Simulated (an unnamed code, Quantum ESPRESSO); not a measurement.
# InSb (111), zinc blende: biaxial strain and the free axis

A thin film takes the in-plane lattice of its substrate and is free along the normal. How do the free axis and the stress follow the misfit? The strained cell has c along the film normal; unstrained it is a = 4.6124 Å, b = 4.6124 Å, c = 11.2981 Å, α = 90.00°, β = 90.00°, γ = 120.00°, with 6 atoms.

Calculated with Quantum ESPRESSO 7.5, PBEsol, PseudoDojo 0.4.1 norm-conserving potentials, cutoff 1170 eV, Fermi–Dirac smearing 0.02 eV, k-mesh 7×7×3, no spin polarisation, no spin-orbit coupling.

Relaxed positions at 0 %:

```
atom       x       y       z
  Sb  0.0000  0.0000  0.7500
  Sb  0.3333  0.6667  0.0833
  Sb  0.6667  0.3333  0.4166
  In  0.0000  0.0000  0.0000
  In  0.3333  0.6667  0.3334
  In  0.6667  0.3333  0.6667
```

| ε∥ (%) | a (Å) | c (Å) | ε⊥ (%) | σ (GPa, tension positive) |
| --- | --- | --- | --- | --- |
| −3 | 4.4741 | 11.5135 | 1.906 | −2.93 |
| −2 | 4.5202 | 11.4383 | 1.241 | −1.91 |
| 0 | 4.6124 | 11.2935 | −0.041 | −0.03 |
| 1 | 4.6585 | 11.2168 | −0.719 | 0.80 |
| 2 | 4.7047 | 11.1522 | −1.292 | 1.61 |
| 3 | 4.7508 | 11.0863 | −1.874 | 2.35 |

**Question.** A film of this kind shows the reflection with d = c/12 at 2θ = 108.843° (Cu Kα1, λ = 1.5406 Å). What are its in-plane strain and stress?

Least squares with y = y0 + y1 ε + y2 ε² (ε in %) gives ε⊥ = −0.065 + (−0.6322) ε + (0.0089) ε² and σ = −0.04 + (0.880) ε + (−0.028) ε² GPa. The linear terms put the ratio of free to applied strain at −0.632 and the biaxial modulus at 88 GPa.

Bragg's law gives c = 12λ/(2 sin θ) = 11.3653 Å, so ε⊥ = 0.595 %. Solving the quadratic for the root near zero gives ε∥ = −1.03 % and σ = −0.97 GPa. The run was made at −1 % and its stress is −0.93 GPa.

The negative ε² term means that the crystal stiffens in compression and softens in tension.

The same fit over all rows at other levels or in other programs gives the strain ratio = −0.633 with PBEsol (Quantum ESPRESSO, GBRV) and −0.631 with PBEsol (unnamed code).

Wall times in the study that this comes from, which may hold more runs than are used here (PBEsol, InSb), on shared hosts:

| program | run | atoms | k-mesh | cutoff | hardware | runs | wall time |
| --- | --- | --- | --- | --- | --- | --- | --- |
| unnamed code | cell relaxation | 2 | 7×7×7 | 600 eV | 8 threads of Arm Neoverse V1 | 1 | 3.2 s |
| unnamed code | cell relaxation | 6 | 7×7×3 | 600 eV | 8 threads of Arm Neoverse V1 | 4 | 14 to 22 s each |
| unnamed code | cell relaxation and bands | 6 | 7×7×3 | 600 eV | 8 threads of Arm Neoverse V1 | 3 | 30 to 41 s each |

[Logs are printed without paths, hosts, clocks, repeated set-up lines and the standing remarks that a program may print on its own settings, such as how far it seeks lower states.]
